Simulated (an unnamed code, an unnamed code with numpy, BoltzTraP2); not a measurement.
## Strain and the band edges of CsKF2 (invented, alpha-NaFeO2 type)

Wanted: volume and shear deformation potentials of CsKF2 (invented, alpha-NaFeO2 type), with elastic constants from the same runs. The cell was relaxed beforehand at this level; its volume lies 3.4 % over that of the starting entry.

Main program and level: unnamed code; DFT PBE, scalar-relativistic, plane waves, PAW.

Report form: the programs' logs are mostly left out.

## (1) Set-up

It takes space group R-3m (No. 166, trigonal). The conventional cell has a = 4.071 Å, b = 4.071 Å, c = 20.116 Å, α = 90.00°, β = 90.00°, γ = 120.00°. Nearest to K lie 6 F at 2.78 Å. Nearest to Cs lie 6 F at 3.00 Å. Nearest to F lie 3 K at 2.78 Å and 3 Cs at 3.00 Å. Farther neighbours and most contacts between anions are not listed.

## (2) Tight relaxation

The runs that follow take small differences, which need a base closer to rest than an ordinary relaxation gives.

Contents of input.yaml:

```yaml
crystal:
  lattice:
    - [2.0356044534, 1.1752567791, 6.7051907742]
    - [-2.0356044534, 1.1752567791, 6.7051907742]
    - [0.0, -2.3505135582, 6.7051907742]
  atoms:
    - { symbol: K, position: [1.0, 0.0, 0.0] }
    - { symbol: Cs, position: [0.5, 0.5, 0.5] }
    - { symbol: F, position: [0.2590929265, 0.2590929265, 0.2590929265] }
    - { symbol: F, position: [0.7409070735, 0.7409070735, 0.7409070735] }
kpoints:
  mp_grid: { grid: [9, 9, 9] }
hamiltonian:
  xc: pbe
scf:
  occupations: { method: fixed }
output:
  forces: true
  stress: true
  eigenvalues: true
relax:
  adjacent_minimum: "off"
  f_tol: 0.001
  max_steps: 60
  cell: { stress_tol: 0.01 }
```

Started as:

```bash
> dft run input.yaml --threads 2 --pin off --max-ram 5120MiB --backend cpu --events-out ev --progress --plain --runs-dir out
```

Elapsed: 12 s, on 2 threads of Intel Xeon Platinum 8488C (Sapphire Rapids), shared host; peak memory 0.54 GiB; 23 s of CPU time.

Little changed from the start: no atom moved by 0.005 Å and no cell edge by 0.1 %.

This step gave:

```
free energy                         : -8830.3388 eV
pressure                            : -1.18e-4 GPa
energy per atom                     : -2207.5847 eV
volume per atom                     : 24.06 Å³
VBM k                               : 0, 0, 0.4444
CBM k                               : 0, 0, 0
gap on the ground-state mesh        : 5.629 eV
direct gap on the ground-state mesh : 5.668 eV
```

## (3) Curvature at the band edges

Central differences along 13 directions give the curvature at each extremum. Two step lengths are used, which the caption names.

Contents of input.yaml:

```yaml
crystal:
  lattice:
    - [2.0350709068, 1.1749487358, 6.7087737481]
    - [-2.0350709068, 1.1749487358, 6.7087737481]
    - [0.0, -2.3498974717, 6.7087737481]
  atoms:
    - { symbol: K, position: [1.0, 0.0, 0.0] }
    - { symbol: Cs, position: [0.5, 0.5, 0.5] }
    - { symbol: F, position: [0.2590858257, 0.2590858257, 0.2590858257] }
    - { symbol: F, position: [0.7409141743, 0.7409141743, 0.7409141743] }
kpoints:
  mp_grid: { grid: [9, 9, 9] }
hamiltonian:
  xc: pbe
scf:
  occupations: { method: gaussian, width: 0.01 }
  n_extra_bands: 10
output:
  eigenvalues: true
  eigenstates:
    kpoints:
      - [0.0, 0.0, 0.0]
      - [0.002591133, -0.002591133, 0.0]
      - [0.001495991, 0.001495991, -0.002991982]
      - [0.008541876, 0.008541876, 0.008541876]
      - [0.002890033, -0.000774382, -0.002115651]
      - [0.000774382, -0.002890033, 0.002115651]
      - [0.007872226, 0.004207811, 0.006040018]
      - [-0.004207811, -0.007872226, -0.006040018]
      [... 204 more points cut here ...]
checkpoint:
  read: start.run
  write: ck
  compress: false
  write_wavefunctions: false
  write_every: 100000
```

It took 10 s on 2 threads; peak memory 0.56 GiB.

Numbers from this step:

```yaml
free_energy: -8830.3389 eV
gap: 5.623 eV
least_direct_gap_at_the_extrema: 5.668 eV
```

Principal masses from central differences at 0.008 and 0.03 1/Å; none where several bands meet, where no mass tensor could be fitted or where the gap at the point is too small for a parabola. Band extrema:

```tsv
band	point	k1	k2	k3	valleys in the zone	degeneracy	E - E_VBM (eV)	direct gap there (eV)	m1 (m_e)	m2 (m_e)	m3 (m_e)	DOS mass of one valley (m_e)	conductivity mass (m_e)	non-parabolicity (1/eV)
conduction	Γ	0	0	0	1	1	5.623	5.668	0.444	0.444	0.515	0.467	0.466	-
conduction	F	0	-0.5	-0.5	3	1	6.284	6.284	0.446	0.903	1.54	0.852	0.75	-
valence	F	0	-0.5	-0.5	3	1	0	6.284	2.47	4.22	6.22	4.02	3.74	-
valence	(0.02,0.02,0.42)	0.0187	0.0187	0.4175	6	1	-0.0029	6.682	3.78	13	13.4	8.69	7.21	-
```

The refined gap is 5.623 eV, 5 meV under the value on the ground-state mesh, which misses an extremum. Spin–orbit coupling is left out, and with these heavy atoms it can move the edges and change the masses.

## (4) Strained cell: uniform, +0.5 %

Uniform scaling of the cell gives the volume potentials and the stiffness against it.

The cell differs from the one that the last finished run ended in (a 7.108 → 7.144 Å, b 7.108 → 7.144 Å, c 7.108 → 7.144 Å).

Contents of input.yaml:

```yaml
crystal:
  lattice:
    - [2.0452462613, 1.1808234795, 6.7423176168]
    - [-2.0452462613, 1.1808234795, 6.7423176168]
    - [0.0, -2.361646959, 6.7423176168]
  atoms:
    - { symbol: K, position: [1.0, 0.0, 0.0] }
    - { symbol: Cs, position: [0.5, 0.5, 0.5] }
    - { symbol: F, position: [0.2590858257, 0.2590858257, 0.2590858257] }
    - { symbol: F, position: [0.7409141743, 0.7409141743, 0.7409141743] }
kpoints:
  mp_grid: { grid: [6, 6, 6] }
hamiltonian:
  xc: pbe
scf:
  occupations: { method: gaussian, width: 0.01 }
  n_extra_bands: 7
output:
  forces: true
  stress: true
  eigenvalues: true
  eigenstates:
    kpoints:
      - [0.0, 0.0, 0.0]
      - [0.0, 0.5, 0.5]
      - [0.5, 0.0, 0.5]
      - [0.5, 0.5, 0.0]
      - [0.0, 0.5, 0.5]
      - [0.5, 0.0, 0.5]
      - [0.5, 0.5, 0.0]
  write_potential: true
  volumetric_format: npy
relax:
  adjacent_minimum: "off"
  f_tol: 0.002
  max_steps: 30
```

Wall time 4.7 s (2 threads); peak memory 0.47 GiB.

Hardly anything moved in the relaxation; the energy changed by under 0.2 meV an atom.

From the run's Fermi level; bands 1 to 16 are filled. Levels at the listed points:

```tsv
k1	k2	k3	band 14 (eV)	band 15 (eV)	band 16 (eV)	band 17 (eV)	band 18 (eV)	band 19 (eV)
0	0	0	-2.875	-2.875	-2.82	2.781	4.331	6.057
0	0.5	0.5	-2.847	-2.831	-2.782	3.505	5.301	5.598
0.5	0	0.5	-2.847	-2.831	-2.782	3.505	5.301	5.598
0.5	0.5	0	-2.847	-2.831	-2.782	3.505	5.301	5.598
0	0.5	0.5	-2.847	-2.831	-2.782	3.505	5.301	5.598
0.5	0	0.5	-2.847	-2.831	-2.782	3.505	5.301	5.598
0.5	0.5	0	-2.847	-2.831	-2.782	3.505	5.301	5.598
```

The pressure is -0.34 GPa.

## (5) Strained cell: uniform, -0.5 %

The opposite sign, so that central differences cancel the even orders.

The cell differs from the one that the last finished run ended in (a 7.144 → 7.073 Å, b 7.144 → 7.073 Å, c 7.144 → 7.073 Å).

input.yaml: that of step 4 with these lines changed.

```diff
@@ -2,5 +2,5 @@
   lattice:
-    - [2.0452462613, 1.1808234795, 6.7423176168]
-    - [-2.0452462613, 1.1808234795, 6.7423176168]
-    - [0.0, -2.361646959, 6.7423176168]
+    - [2.0248955522, 1.1690739922, 6.6752298793]
+    - [-2.0248955522, 1.1690739922, 6.6752298793]
+    - [0.0, -2.3381479843, 6.6752298793]
   atoms:
```

Run time: 4.6 s. Hardware: 2 threads; peak memory 0.47 GiB; 8.7 s of CPU time.

Hardly anything moved in the relaxation; the energy changed by under 0.2 meV an atom.

From the run's Fermi level; bands 1 to 16 are filled. Levels at the listed points:

```tsv
k1	k2	k3	band 14 (eV)	band 15 (eV)	band 16 (eV)	band 17 (eV)	band 18 (eV)	band 19 (eV)
0	0	0	-2.957	-2.957	-2.894	2.842	4.325	6.053
0	0.5	0.5	-2.92	-2.898	-2.842	3.436	5.332	5.634
0.5	0	0.5	-2.92	-2.898	-2.842	3.436	5.332	5.634
0.5	0.5	0	-2.92	-2.898	-2.842	3.436	5.332	5.634
0	0.5	0.5	-2.92	-2.898	-2.842	3.436	5.332	5.634
0.5	0	0.5	-2.92	-2.898	-2.842	3.436	5.332	5.634
0.5	0.5	0	-2.92	-2.898	-2.842	3.436	5.332	5.634
```

The pressure is 0.37 GPa.

## (6) Strained cell: along x, +0.5 %

A stretch along x gives the potentials and stresses for that axis.

input.yaml: that of step 5 with these lines changed.

```diff
@@ -2,5 +2,5 @@
   lattice:
-    - [2.0248955522, 1.1690739922, 6.6752298793]
-    - [-2.0248955522, 1.1690739922, 6.6752298793]
-    - [0.0, -2.3381479843, 6.6752298793]
+    - [2.0452462613, 1.1749487358, 6.7087737481]
+    - [-2.0452462613, 1.1749487358, 6.7087737481]
+    - [0.0, -2.3498974717, 6.7087737481]
   atoms:
```

Wall time 11 s (2 threads); peak memory 0.52 GiB.

No atom moved by 0.005 Å in the relaxation.

From the run's Fermi level; bands 1 to 16 are filled. Levels at the listed points:

```tsv
k1	k2	k3	band 14 (eV)	band 15 (eV)	band 16 (eV)	band 17 (eV)	band 18 (eV)	band 19 (eV)
0	0	0	-2.905	-2.901	-2.844	2.801	4.336	6.024
0	0.5	0.5	-2.871	-2.854	-2.801	3.488	5.303	5.614
0.5	0	0.5	-2.871	-2.854	-2.801	3.488	5.303	5.614
0.5	0.5	0	-2.873	-2.851	-2.801	3.482	5.316	5.609
0	0.5	0.5	-2.871	-2.854	-2.801	3.488	5.303	5.614
0.5	0	0.5	-2.871	-2.854	-2.801	3.488	5.303	5.614
0.5	0.5	0	-2.873	-2.851	-2.801	3.482	5.316	5.609
```

## (7) Strained cell: along x, -0.5 %

The cell differs from the one that the last finished run ended in (γ 33.4 → 33.1°; other edges change by under 0.2 %).

input.yaml: that of step 6 with these lines changed.

```diff
@@ -2,4 +2,4 @@
   lattice:
-    - [2.0452462613, 1.1749487358, 6.7087737481]
-    - [-2.0452462613, 1.1749487358, 6.7087737481]
+    - [2.0248955522, 1.1749487358, 6.7087737481]
+    - [-2.0248955522, 1.1749487358, 6.7087737481]
     - [0.0, -2.3498974717, 6.7087737481]
```

It took 11 s on 2 threads; peak memory 0.52 GiB.

Hardly anything moved in the relaxation; the energy changed by under 0.2 meV an atom.

From the run's Fermi level; bands 1 to 16 are filled. Levels at the listed points:

```tsv
k1	k2	k3	band 14 (eV)	band 15 (eV)	band 16 (eV)	band 17 (eV)	band 18 (eV)	band 19 (eV)
0	0	0	-2.931	-2.927	-2.869	2.822	4.32	6.027
0	0.5	0.5	-2.896	-2.874	-2.822	3.455	5.33	5.618
0.5	0	0.5	-2.896	-2.874	-2.822	3.455	5.33	5.618
0.5	0.5	0	-2.893	-2.877	-2.822	3.461	5.317	5.623
0	0.5	0.5	-2.896	-2.874	-2.822	3.455	5.33	5.618
0.5	0	0.5	-2.896	-2.874	-2.822	3.455	5.33	5.618
0.5	0.5	0	-2.893	-2.877	-2.822	3.461	5.317	5.623
```

## (8) Strained cell: along z, +0.5 %

A stretch along z gives the potentials and stresses for that axis.

The cell differs from the one that the last finished run ended in (a 7.106 → 7.140 Å, b 7.106 → 7.140 Å, c 7.108 → 7.140 Å).

input.yaml: that of step 7 with these lines changed.

```diff
@@ -2,5 +2,5 @@
   lattice:
-    - [2.0248955522, 1.1749487358, 6.7087737481]
-    - [-2.0248955522, 1.1749487358, 6.7087737481]
-    - [0.0, -2.3498974717, 6.7087737481]
+    - [2.0350709068, 1.1749487358, 6.7423176168]
+    - [-2.0350709068, 1.1749487358, 6.7423176168]
+    - [0.0, -2.3498974717, 6.7423176168]
   atoms:
```

Wall time 5.6 s (2 threads); peak memory 0.47 GiB; 11 s of CPU time.

From the run's Fermi level; bands 1 to 16 are filled. Levels at the listed points:

```tsv
k1	k2	k3	band 14 (eV)	band 15 (eV)	band 16 (eV)	band 17 (eV)	band 18 (eV)	band 19 (eV)
0	0	0	-2.901	-2.901	-2.845	2.802	4.316	6.061
0	0.5	0.5	-2.87	-2.853	-2.802	3.477	5.319	5.605
0.5	0	0.5	-2.87	-2.853	-2.802	3.477	5.319	5.605
0.5	0.5	0	-2.87	-2.853	-2.802	3.477	5.319	5.605
0	0.5	0.5	-2.87	-2.853	-2.802	3.477	5.319	5.605
0.5	0	0.5	-2.87	-2.853	-2.802	3.477	5.319	5.605
0.5	0.5	0	-2.87	-2.853	-2.802	3.477	5.319	5.605
```

## (9) Strained cell: along z, -0.5 %

The cell differs from the one that the last finished run ended in (a 7.140 → 7.077 Å, b 7.140 → 7.077 Å, c 7.140 → 7.077 Å, α 33.1 → 33.4°, β 33.1 → 33.4°, γ 33.1 → 33.4°).

input.yaml: that of step 8 with these lines changed.

```diff
@@ -2,5 +2,5 @@
   lattice:
-    - [2.0350709068, 1.1749487358, 6.7423176168]
-    - [-2.0350709068, 1.1749487358, 6.7423176168]
-    - [0.0, -2.3498974717, 6.7423176168]
+    - [2.0350709068, 1.1749487358, 6.6752298793]
+    - [-2.0350709068, 1.1749487358, 6.6752298793]
+    - [0.0, -2.3498974717, 6.6752298793]
   atoms:
```

Run time: 5.4 s. Hardware: 2 threads; peak memory 0.47 GiB.

From the run's Fermi level; bands 1 to 16 are filled. Levels at the listed points:

```tsv
k1	k2	k3	band 14 (eV)	band 15 (eV)	band 16 (eV)	band 17 (eV)	band 18 (eV)	band 19 (eV)
0	0	0	-2.931	-2.931	-2.869	2.821	4.341	6.05
0	0.5	0.5	-2.896	-2.875	-2.821	3.466	5.314	5.627
0.5	0	0.5	-2.896	-2.875	-2.821	3.466	5.314	5.627
0.5	0.5	0	-2.896	-2.875	-2.821	3.466	5.314	5.627
0	0.5	0.5	-2.896	-2.875	-2.821	3.466	5.314	5.627
0.5	0	0.5	-2.896	-2.875	-2.821	3.466	5.314	5.627
0.5	0.5	0	-2.896	-2.875	-2.821	3.466	5.314	5.627
```

## (10) Deformation potentials

Levels of different cells share no zero. Differences between bands need none; single edges are taken against a deep semicore band.

This step: DFT PBE, scalar-relativistic, plane waves, PAW (unnamed code with numpy post-processing).

This step gave:

```
modulus for uniform scaling (Voigt)     : 23.8 GPa
conduction volume potential             : -0.715 eV, from the deepest semicore band
valence volume potential                : 3.32 eV, from the deepest semicore band
longitudinal constants                  : 39, 39, 38.8 GPa, along x, y and z of the run's Cartesian frame, ions relaxed
bulk modulus                            : 23.8 GPa
volume deformation potential of the gap : -4.035 eV, dE_gap/dlnV
pressure coefficient of the gap         : 169.5 meV/GPa
```

Central differences at +-0.005; hydro per unit volume strain; mean over a degenerate set; potential at the nuclei: smooth potential under a Gaussian of 0.2 Å, mean over atoms; neither reference gives absolute potentials; axial rows are left out, since a level close to the edge can cross it under strain. Deformation, by row:

```tsv
strain	band	point	kx (Å⁻¹)	ky (Å⁻¹)	kz (Å⁻¹)	dE/d(strain), from the electrostatic potential at the nuclei (eV)	the same from the deepest semicore band (eV)	lowest branch less the mean (eV)	highest branch less the mean (eV)
hydro	conduction	Γ	0	0	0	-	-0.715	-	-
hydro	conduction	F	0.772	0.446	-0.312	-	3.609	-	-
hydro	valence	F	0.772	0.446	-0.312	-	3.32	-	-
```

One per cent more volume, by uniform scaling, moves the gap of 5.62 eV by -40 meV.

## (11) Summary of results

| Property | Result |
| --- | --- |
| modulus for uniform scaling (Voigt) | 23.8 GPa |
| conduction volume potential | -0.715 eV, from the deepest semicore band |
| valence volume potential | 3.32 eV, from the deepest semicore band |
| longitudinal constants | 39, 39, 38.8 GPa, along x, y and z of the run's Cartesian frame, ions relaxed |
| bulk modulus | 23.8 GPa |
| volume deformation potential of the gap | -4.035 eV, dE_gap/dlnV |
| pressure coefficient of the gap | 169.5 meV/GPa |

What this shows: The gap changes by -4.04 eV per unit of uniform volume strain, and by 170 meV per GPa of hydrostatic pressure. Uniform shrinking of the cell opens the gap. Differences between bands need no reference. Shifts of a single edge depend on the reference, and the one used here is not absolute. Spin–orbit coupling is left out, which can shift and split bands of the heavier elements. The structure was built on a prototype and is not known to exist; its stability against other structures was not tested. Heavy hole masses rest on level differences of a few meV, which the changing plane-wave count disturbs at this cutoff; they can be off by a quarter.

[Launcher and loader lines and one remark on files are left out of these logs.]

[Logs are printed without paths, hosts, clocks, repeated set-up lines and the standing remarks that a program may print on its own settings, such as how far it seeks lower states.]

[Hosts, paths, dates, database ids (printed as entryN), source tags and the programs' standing remarks are cut or masked in the printed files.]
